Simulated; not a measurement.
# 5-layer 1T-ZrSSe (AA) in a perpendicular field

Wanted: the out-of-plane response of the 5-layer 1T-ZrSSe (AA). A positive field points along +c.

Main program and level: unnamed code; plane-wave DFT, PBE-D3(BJ), built-in PAW.

This is a report of a sequence of runs, with most program output left out.

## Step 1: Set-up

The cell holds 15 atoms: 5 Se, 5 Zr and 5 S. Cell: a = 3.740 Å, b = 3.740 Å, c = 88.411 Å, α = 90.0°, β = 90.0°, γ = 120.0°. Regions: layer 1: 1T-ZrSSe, 3 atoms (1 Se, 1 Zr and 1 S); layer 2: 1T-ZrSSe, 3 atoms (1 Se, 1 Zr and 1 S); layer 3: 1T-ZrSSe, 3 atoms (1 Se, 1 Zr and 1 S); layer 4: 1T-ZrSSe, 3 atoms (1 Se, 1 Zr and 1 S); layer 5: 1T-ZrSSe, 3 atoms (1 Se, 1 Zr and 1 S). Vacuum lies along c.

## Step 2: Relaxing the slab

The starting cell is a guess, so the in-plane lattice and the atoms are relaxed first, with the slab cut off from its images along the normal.

Contents of input.yaml:

```yaml
crystal:
  lattice:
    - [3.74, 0.0, 0.0]
    - [-1.87, 3.2389350102, 0.0]
    - [0.0, 0.0, 88.4112889008]
  atoms:
    - { symbol: Se, position: [0.6666666667, 0.3333333333, 0.3376265675] }
    - { symbol: Zr, position: [0.0, 0.0, 0.3576995779] }
    - { symbol: S, position: [0.3333333333, 0.6666666667, 0.3749776549] }
    - { symbol: Se, position: [0.6666666667, 0.3333333333, 0.4094755119] }
    - { symbol: Zr, position: [0.0, 0.0, 0.4295485223] }
    - { symbol: S, position: [0.3333333333, 0.6666666667, 0.4468265993] }
    - { symbol: Se, position: [0.6666666667, 0.3333333333, 0.4813244563] }
    - { symbol: Zr, position: [0.0, 0.0, 0.5013974667] }
    - { symbol: S, position: [0.3333333333, 0.6666666667, 0.5186755437] }
    - { symbol: Se, position: [0.6666666667, 0.3333333333, 0.5531734007] }
    - { symbol: Zr, position: [0.0, 0.0, 0.5732464111] }
    - { symbol: S, position: [0.3333333333, 0.6666666667, 0.5905244881] }
    - { symbol: Se, position: [0.6666666667, 0.3333333333, 0.6250223451] }
    - { symbol: Zr, position: [0.0, 0.0, 0.6450953555] }
    - { symbol: S, position: [0.3333333333, 0.6666666667, 0.6623734325] }
  periodic: [true, true, false]
kpoints:
  mp_grid: { grid: [12, 12, 1] }
hamiltonian:
  xc: pbe
  dispersion: d3bj
scf:
  occupations: { method: fermi_dirac, width: 0.05 }
  convergence: { dr2_threshold: 1.0e-09 }
relax:
  f_tol: 0.004
  max_steps: 90
  cell: {}
output:
  write_potential: true
  write_density: true
  volumetric_format: npy
```

Started as:

```bash
$ dft run input.yaml --threads 4 --pin off --max-ram 16384MiB --backend cpu --events-out ev --progress --plain --runs-dir out
```

The job ended after 19 min (4 threads of Arm Neoverse V2, shared host; peak memory 3.5 GiB).

Relaxation path:

```tsv
step	energy less that of the first step (eV)	largest force component (eV/Å)	volume (Å³)
1	0.0000	1.3923	1070.98
2	-0.7939	0.8370	1040.80
3	-1.0653	0.1053	1042.22
4	-1.1071	0.0653	1038.14
5	-1.1498	0.0508	1039.22
6	-1.1801	0.0239	1039.52
7	-1.1926	0.0148	1041.34
8	-1.1928	0.0081	1041.89
9	-1.1926	0.0150	1041.79
10	-1.1929	0.0016	1041.79
11	-1.1929	0.0009	1041.70
12*	-1.1920	0.0010	1041.70
```

Relaxation steps marked * repeat the geometry before them on a plane-wave basis chosen anew for their cell, so energy and pressure can jump there. Relaxation step 9 was tried and not accepted.

Forces are held to the 6 operations that the run works with; a distortion that breaks them can't arise in this run.

```tsv
cell as run	before	after	change
a (Å)	3.740	3.689	-1.4 %
b (Å)	3.740	3.689	-1.4 %
```

The atoms that moved most (Å, along periodic axes as changes of fractional coordinates times the final cell, across vacuum about the mean position):

```tsv
atom	dx	dy	dz	length
Se1	0.000	0.000	1.041	1.041
S15	0.000	0.000	-1.041	1.041
Zr14	0.000	0.000	-0.921	0.921
Zr2	0.000	0.000	0.918	0.918
S3	0.000	0.000	0.796	0.796
Se13	0.000	0.000	-0.794	0.794
Se4	0.000	0.000	0.591	0.591
S12	0.000	0.000	-0.588	0.588
```

Numbers from this step:

* energy at zero smearing: -52801.8988 eV

The lattice constant a goes from 3.740 to 3.689 Å.

## Step 3: Atoms held, field 0, start network

A sawtooth potential applies the field, turning back in the middle of the vacuum. With the dipole correction the typed value is the field outside the slab. The induced dipole is small, so the SCF threshold is tight.

The cell differs from the one that the last finished run ended in (c 88.411 → 44.630 Å).

Contents of input.yaml:

```yaml
crystal:
  lattice:
    - [3.688522109, 0.0, 0.0]
    - [-1.8442610545, 3.1943538488, 0.0]
    - [0.0, 0.0, 44.6297726171]
  atoms:
    - { symbol: Se, position: [0.6666666667, 0.3333333333, 0.2016591049] }
    - { symbol: Zr, position: [0.0, 0.0, 0.2386743559] }
    - { symbol: S, position: [0.3333333333, 0.6666666667, 0.2701632807] }
    - { symbol: Se, position: [0.6666666667, 0.3333333333, 0.3339142168] }
    - { symbol: Zr, position: [0.0, 0.0, 0.370799522] }
    - { symbol: S, position: [0.3333333333, 0.6666666667, 0.4022979952] }
    - { symbol: Se, position: [0.6666666667, 0.3333333333, 0.4658269013] }
    - { symbol: Zr, position: [0.0, 0.0, 0.5027067646] }
    - { symbol: S, position: [0.3333333333, 0.6666666667, 0.5342049055] }
    - { symbol: Se, position: [0.6666666667, 0.3333333333, 0.5977719456] }
    - { symbol: Zr, position: [0.0, 0.0, 0.6346530862] }
    - { symbol: S, position: [0.3333333333, 0.6666666667, 0.6661541354] }
    - { symbol: Se, position: [0.6666666667, 0.3333333333, 0.7298719323] }
    - { symbol: Zr, position: [0.0, 0.0, 0.766791771] }
    - { symbol: S, position: [0.3333333333, 0.6666666667, 0.7983408951] }
kpoints:
  mp_grid: { grid: [12, 12, 1] }
  band_path:
    path: [[0, 0, 0], [0.5, 0, 0], [0.33333333, 0.33333333, 0], [0, 0, 0]]
    npoints: 16
hamiltonian:
  xc: pbe
  dispersion: d3bj
scf:
  occupations: { method: fermi_dirac, width: 0.02585 }
  convergence: { dr2_threshold: 1.0e-10 }
efield:
  axis: 3
  dipole_correction: true
  ramp_position: 0.97
  ramp_width: 0.06
  amplitude: 0
output:
  dos: { projected: true, e_range: [-6, 5] }
  write_potential: true
  write_density: true
  volumetric_format: npy
  elf: true
```

The job ended after 95 s (4 threads; peak memory 2.9 GiB).

This step gave:

```yaml
dipole_along_the_normal: 0.002357 e·Å
gap_along_the_path: 0.4451 eV
smallest_direct_gap_along_the_path: 1.164 eV
step_between_the_vacuum_levels: -0.03620 eV
ionisation_energy_upper_face: 5.721 eV
electron_affinity_upper_face: 5.276 eV
ionisation_energy_lower_face: 5.757 eV
gap_the_smaller_of_path_and_mesh: 0.4451 eV
```

Running mean over a fixed 2.5 Å (it still follows the layers) of the planar mean; the ramp of the sawtooth is left out. Electron's electrostatic potential energy less the Fermi level against z:

```tsv
z (Å)	electron's electrostatic potential energy less the Fermi level (eV)
4	5.54
5	5.54
6	5.51
7	4.90
8	1.95
9	-2.31
10	-7.45
11	-8.63
12	-4.62
13	0.260
14	0.951
15	-3.03
16	-7.72
17	-8.62
18	-3.91
19	0.463
20	0.682
21	-3.75
22	-7.94
23	-8.52
24	-3.16
25	0.681
26	0.386
27	-4.48
28	-8.11
29	-8.34
30	-2.48
31	0.865
32	0.0710
33	-5.13
34	-8.24
35	-7.98
36	-1.70
37	3.07
38	5.35
39	5.50
40	5.50
41	5.50
```

The density of states has structure finer than the step of the table below, so its rows give means over 0.25 eV, whole bins alone (the curve runs from -6 to 2.22 eV). Peaks (eV: height): -4.400: 21.6, -4.020: 28.9, -3.850: 27.1, -3.080: 51.4, -2.720: 20.7, -2.530: 21.2, -1.450: 19.0.

Table of density of states by energy, zero at the Fermi level of the run, which the smearing sets inside the gap; means over each step:

```tsv
energy (eV)	density of states (states/eV a cell)
-5.25	0
-5.00	2.56
-4.75	8.05
-4.50	14.5
-4.25	10.8
-4.00	15.7
-3.75	15.5
-3.50	12.0
-3.25	15.5
-3.00	30.3
-2.75	16.9
-2.50	14.1
-2.25	9.77
-2.00	12.4
-1.75	14.5
-1.50	17.0
-1.25	13.1
-1.00	7.43
-0.75	4.56
-0.50	2.45
-0.25	0.311
0.00	0
0.25	0.640
0.50	5.30
0.75	7.80
1.00	13.4
1.25	10.7
1.50	6.46
1.75	7.01
2.00	9.93
```

Projected DOS per atom over height of the atomic layer and energy from the Fermi level. Layers: Se Zr S Se Zr S Se Zr S Se Zr S Se Zr S from below.

Ten even steps from '0' (0.00 states/eV) to '9' (2.53 states/eV), each cell a mean:
```
150150150150150
030030030030040
060060060060060
050060060060060
020030030030030
000000000000000
000000000000000
100100100100100
301301301201301
713613613613713
713612613612713
412412412512412
423523523523422
446336335335459
468369369369246
323224224224325
335424424425435
136235235225333
123123123123112
000000000000000
000000000000000
000000000000000
```
Columns: height of the atomic layer (Å) from 9 to 35.6 (not evenly spaced); rows upwards: energy from the Fermi level (eV) from -5.96 to 2.14.

Electronic bands along the path, in eV, zero at the Fermi level of the run, which the smearing sets inside the gap:

```tsv
point	band 82	band 83	band 84	band 85	band 86	band 87	band 88	band 89
Γ	-0.25	-0.25	-0.22	-0.22	0.95	0.95	0.96	0.96
halfway	-1.14	-1.10	-0.94	-0.78	0.67	0.70	0.72	0.74
M	-1.32	-1.27	-1.23	-1.18	0.23	0.29	0.35	0.38
halfway	-1.93	-1.83	-1.72	-1.63	0.92	0.99	1.09	1.18
K	-2.28	-2.28	-2.11	-2.00	1.74	1.75	1.77	1.78
halfway	-1.22	-1.15	-1.09	-1.06	1.16	1.20	1.24	1.29
Γ	-0.25	-0.25	-0.22	-0.22	0.95	0.95	0.96	0.96
```

Electrostatic potential energy in the ca plane at fractional y = 0.000, with atoms of Zr within 0.2 Å of it. With pseudopotentials it is smooth inside the atoms' cores, unlike the true potential.

Ten even steps from '0' (-58 eV) to '9' (10 eV), each cell a mean:
```
99999999999999999840003789999999985000378999
99999999999999999873236899999999987423689999
99999999999999999987678899999999998777889999
99999999999999998998889999999999899888999999
99999999999999988999999989999998889999998999
99999999999999988999999999999998899999999999
99999999999999999988888999999999998888899999
99999999999999999875457899999999987645789999
99999999999999999851014799999999986200479999
99999999999999999740002789999999974000278999
```
Columns run along c (16.0 Å, from fractional 0.08 to 0.43 of the cell; values clipped at the 3rd and 97th percentile), rows up along a (3.7 Å). Atoms in or near the plane, at fractional coordinates: Zr at (0.24, 0.00), Zr at (0.37, 0.00).

ELF in the ca plane at fractional y = 0.000, with atoms of Zr within 0.2 Å of it. It is the smooth field of the valence electrons, not physical close to the nuclei.

Values, 6 rows by 16 columns, each cell a mean:
```
0.00 0.00 0.00 0.00 0.00 0.01 0.08 0.15 0.61 0.61 0.10 0.03 0.08 0.16 0.64 0.58
0.00 0.00 0.00 0.00 0.00 0.07 0.40 0.55 0.29 0.29 0.51 0.14 0.34 0.53 0.29 0.30
0.00 0.00 0.00 0.00 0.01 0.21 0.66 0.73 0.38 0.45 0.76 0.26 0.52 0.72 0.34 0.49
0.00 0.00 0.00 0.00 0.01 0.17 0.61 0.71 0.31 0.37 0.73 0.23 0.49 0.70 0.27 0.41
0.00 0.00 0.00 0.00 0.00 0.04 0.27 0.40 0.41 0.40 0.35 0.10 0.24 0.39 0.44 0.37
0.00 0.00 0.00 0.00 0.00 0.01 0.05 0.10 0.58 0.59 0.07 0.02 0.05 0.12 0.58 0.58
```
Columns run along c (16.0 Å, from fractional 0.04 to 0.40 of the cell), rows up along a (3.7 Å). Atoms in or near the plane, at fractional coordinates: Zr at (0.24, 0.00), Zr at (0.37, 0.00).

Valence density in the ca plane at fractional y = 0.000, with atoms of Zr within 0.2 Å of it. It is the smooth field of the valence electrons, not physical close to the nuclei.

Ten steps, logarithmic in the rise over the least value, from '0' (0.0 e/Å³) to '9' (3.9 e/Å³), each cell a mean:
```
00000000000000122479998521100012247999852110
00000000000001223468986432110122345898643211
00000000000012334445554443211223444555444321
00000000000012344443334444321234444333444432
00000000000012455443334554322245544333455432
00000000000012445443334454322234544333445432
00000000000012344444444443211234444444444321
00000000000001233456775432211123345677543221
00000000000001123469997422100112346999742210
00000000000000122489998521100011247999852110
```
Columns run along c (16.0 Å, from fractional 0.08 to 0.43 of the cell), rows up along a (3.7 Å). Atoms in or near the plane, at fractional coordinates: Zr at (0.24, 0.00), Zr at (0.37, 0.00).

The gap is 0.45 eV, with the valence edge 5.72 eV and the conduction edge 5.28 eV under the upper vacuum level.

## Step 4: Atoms held, field 0.1 V/Å

input.yaml: that of step 3 with these lines changed.

```diff
@@ -37,5 +37,4 @@
   ramp_width: 0.06
-  amplitude: 0
+  amplitude: 0.1
 output:
-  dos: { projected: true, e_range: [-6, 5] }
   write_potential: true
@@ -43,2 +42 @@
   volumetric_format: npy
-  elf: true
```

Elapsed: 1.7 min, on 4 threads; peak memory 2.5 GiB.

The dipole is 0.168 e·Å, 0.166 e·Å from its value without field, and the gap 0.291 eV.

## Step 5: Single point, field -0.1 V/Å

input.yaml: that of step 4 with these lines changed.

```diff
@@ -37,3 +37,3 @@
   ramp_width: 0.06
-  amplitude: 0.1
+  amplitude: -0.1
 output:
```

Elapsed: 92 s, on 4 threads; peak memory 2.5 GiB.

The dipole is -0.165 e·Å, -0.167 e·Å from its value without field, and the gap 0.226 eV.

## Step 6: Atoms held, field 0.2 V/Å

input.yaml: that of step 5 with these lines changed.

```diff
@@ -37,3 +37,3 @@
   ramp_width: 0.06
-  amplitude: -0.1
+  amplitude: 0.2
 output:
```

Wall time 99 s (4 threads); peak memory 2.5 GiB; 6.5 min of CPU time.

The dipole is 0.342 e·Å, 0.340 e·Å from its value without field, and the gap 0.129 eV.

## Step 7: Single point, field 0.3 V/Å

input.yaml: that of step 6 with these lines changed.

```diff
@@ -37,3 +37,3 @@
   ramp_width: 0.06
-  amplitude: 0.2
+  amplitude: 0.3
 output:
```

The job ended after 100 s (4 threads; peak memory 2.5 GiB).

The dipole is 0.524 e·Å, 0.522 e·Å from its value without field, and the gap 0.067 eV.

## Step 8: Response, atoms held

This step: plane-wave DFT, PBE-D3(BJ), built-in PAW; response to a field along the normal, atoms held.

The dipoles give the slope, and the difference of two potentials shows where the field is screened.

Numbers from this step:

- equivalent conductor thickness p/(ε₀AE): 25.56 Å
- distance between the outer atoms: 26.63 Å

Dipole of the cell against applied field:

```tsv
applied field (V/Å)	dipole of the cell (e·Å)
-0.100	-0.165
0.000	0.00236
0.100	0.168
0.200	0.342
0.300	0.524
```

Local field over the applied field, running mean. From the potentials at -0.1 and 0.1 V/Å; running mean over 2.8 Å. The local field over applied field by z:

```tsv
z (Å)	local field over applied field
5	0.995
6	0.962
7	0.790
8	0.475
9	0.175
10	0.0510
11	0.0493
12	0.137
13	0.224
14	0.217
15	0.108
16	0.0392
17	0.0491
18	0.144
19	0.221
20	0.204
21	0.0937
22	0.0364
23	0.0555
24	0.157
25	0.224
26	0.195
27	0.0830
28	0.0356
29	0.0645
30	0.173
31	0.231
32	0.189
33	0.0781
34	0.0437
35	0.0977
36	0.316
37	0.636
38	0.904
39	0.988
40	0.999
```

The induced electron density oscillates, so the rows of the table below give means over windows of 2.98 Å about each position, cut where the curve ends. Its maxima inside the range that stand out by 2 % of the span (Å: e/Å³ per V/Å): 8.0: 0.00369, 11.2: 3.5e-4, 14.1: 0.00202, 17.0: 3.3e-4, 19.9: 0.00199, 22.9: 3.4e-4, 25.9: 0.00200, 28.7: 3.4e-4, 31.7: 0.00205, 34.7: 4.7e-4. Its minima: 10.1: -8.6e-4, 12.8: -0.00214, 16.1: -7.0e-4, 18.6: -0.00206, 21.9: -6.7e-4, 24.5: -0.00209, 27.8: -6.9e-4, 30.5: -0.00212, 33.8: -7.3e-4, 36.4: -0.00377.

Electrons, planar mean, per unit field. The induced electron density by z; means over each step:

z (Å), induced electron density (e/Å³ per V/Å) and a bar from the least value:
```
     5.51    0.00018 ##############
     8.49    0.00165 ##############################
    11.47   -0.00055 ######
    14.45    0.00054 ##################
    17.43   -0.00057 ######
    20.41    0.00055 ##################
    23.39   -0.00059 #####
    26.37    0.00057 ##################
    29.35   -0.00062 #####
    32.33    0.00059 ##################
    35.31   -0.00109 
    38.29   -0.00067 #####
```

The smaller of the gaps on the path and on the k-mesh, counted as 0 under 0.03 eV. Table of gap by applied field:

```tsv
applied field (V/Å)	gap (eV)
-0.100	0.226
0.000	0.445
0.100	0.291
0.200	0.129
0.300	0.0671
```

By hand: between -0.1 and 0.1 V/Å the dipole changes by 0.3329 e·Å, a slope of 1.664 e·Å²/V. A perfect conductor of thickness t has p = ε₀AEt, so t = 180.95 × 1.664 / 11.782 = 25.56 Å (e/ε₀ = 180.95 V·Å, A in Å²).

The induced dipole is that of a conductor 25.56 Å thick.

## Step 9: Results

```json
{
 "gap without field": "0.445 eV",
 "ionisation energy, upper face": "5.72 eV",
 "electron affinity, upper face": "5.28 eV",
 "step between the vacuum levels": "-0.0362 eV",
 "equivalent conductor thickness, atoms held": "25.6 Å"
}
```

**Reading.** The induced dipole equals that of a perfect conductor 25.56 Å thick, while the outer atoms lie 26.63 Å apart; an out-of-plane ε follows only once a thickness t is chosen, by 1 − 1/ε = 25.56 Å / t. The two faces differ: the vacuum level above lies 0.04 eV lower than the one below. The gap goes from 0.45 eV to 0.07 eV at 0.3 V/Å. With the field reversed the gap is 0.23 eV at -0.1 V/Å. Semilocal functionals give gaps that are too small, and excitons are not included. Spin-orbit coupling is left out.

[Logs are printed without paths, hosts, clocks, repeated set-up lines and the standing remarks that a program may print on its own settings, such as how far it seeks lower states.]

[Hosts, paths, dates, database ids (printed as entryN), source tags and the programs' standing remarks are cut or masked in the printed files.]

[Maps of the electrostatic potential energy from the program leave out the sawtooth potential of an applied field or a dipole correction, so their vacuum need not be flat; planar profiles and work functions include it.]

[The density of states shown here was stored with 400 of the rows of the run's finer table, so its peaks can read low, often by over a quarter, or be missed, and its means over a window can be off by a tenth or more.]
